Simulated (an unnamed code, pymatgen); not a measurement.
# What cell gives these lines?

A single-phase powder gives the lines below with X-rays of λ = 1 Å. Its formula is Zn5Pb.

The pattern is calculated, not measured: kinematic powder X-ray diffraction, neutral independent atoms without anomalous dispersion, Lorentz-polarisation factor of an unpolarised beam without monochromator (pymatgen; isotropic B of 0.45 Å² (Pb) and 0.58 Å² (Zn)). Listed are lines of intensity 1 or more between 2° and 50°, the first 20.

```csv
2θ (°),d (Å),I
4.357,13.1534,29.5
8.720,6.5767,13.2
13.096,4.3845,10.6
17.492,3.2883,9.9
21.732,2.6523,34.4
21.913,2.6307,10.0
22.175,2.6000,13.3
23.456,2.4598,23.2
25.456,2.2694,100.0
26.368,2.1922,11.7
28.032,2.0645,4.9
31.055,1.8678,10.4
34.423,1.6897,15.4
35.409,1.6442,1.9
38.065,1.5333,8.4
38.115,1.5313,21.9
38.383,1.5210,1.3
39.176,1.4914,2.1
40.012,1.4615,1.6
40.469,1.4457,3.3
```

Q: What are the crystal system, the lattice parameters and the possible space groups?

A cell with hexagonal axes accounts for every line: 1/d² = 4(h² + hk + k²)/(3a²) + l²/c². Least squares over the listed lines gives 4/(3a²) = 0.142152 and 1/c² = 0.005780 Å⁻².

```
2θ (°)  1/d² obs  hkl  1/d² calc
 4.357   0.00578  001    0.00578
 8.720   0.02312  002    0.02312
13.096   0.05202  003    0.05202
17.492   0.09248  004    0.09248
21.732   0.14215  100    0.14215
21.913   0.14450  005    0.14450
22.175   0.14793  101    0.14793
23.456   0.16527  102    0.16527
25.456   0.19417  103    0.19417
26.368   0.20808  006    0.20808
28.032   0.23463  104    0.23463
31.055   0.28665  105    0.28665
34.423   0.35023  106    0.35023
35.409   0.36993  008    0.36992
38.065   0.42538  107    0.42537
38.115   0.42645  110    0.42646
38.383   0.43224  111    0.43224
39.176   0.44958  112    0.44958
40.012   0.46818  009    0.46818
40.469   0.47849  113    0.47848
```

Cell: a = 3.0626 Å, c = 13.1533 Å; volume 106.8 Å³.

In the true structure no condition holds for general hkl: the lattice is primitive. The space group sets no further condition on zones or rows. Absences alone leave P3, P-3, P312, P321, P3m1, P31m, P-31m, P-3m1, P6, P-6, P6/m, P622, P6mm, P-6m2, P-62m and P6/mmm; intensities must choose among them.

In the model, 1 formula unit of Zn5Pb fills the cell, 17.8 Å³ a site, density 8.30 g/cm³.

The pattern was computed from this structure, Zn5Pb, P-6m2 (no. 187):

| site | atom | x | y | z |
| --- | --- | --- | --- | --- |
| 1a | Pb | 0 | 0 | 0 |
| 2i | Zn | 2/3 | 1/3 | 0.2049 |
| 2g | Zn | 0 | 0 | 0.3528 |
| 1f | Zn | 2/3 | 1/3 | 1/2 |

The structure is made up (other elements in a known structure type) and was relaxed with DFT (PBEsol) in that symmetry; it need not be stable.

What the underlying runs cost (Zn5Pb), all on 4 threads of Arm Neoverse V1, shared host:

| program | run | level | atoms | k-mesh | cutoff | wall time |
| --- | --- | --- | --- | --- | --- | --- |
| pymatgen | X-ray powder pattern | – | – | – | – | 1.4 s |
| unnamed code | cell relaxation | PBEsol | 6 | 10×10×2 | 420 eV | 40 s |

[Logs are printed without paths, hosts, clocks, repeated set-up lines and the standing remarks that a program may print on its own settings, such as how far it seeks lower states.]

[A formula made up here can match a known compound.]
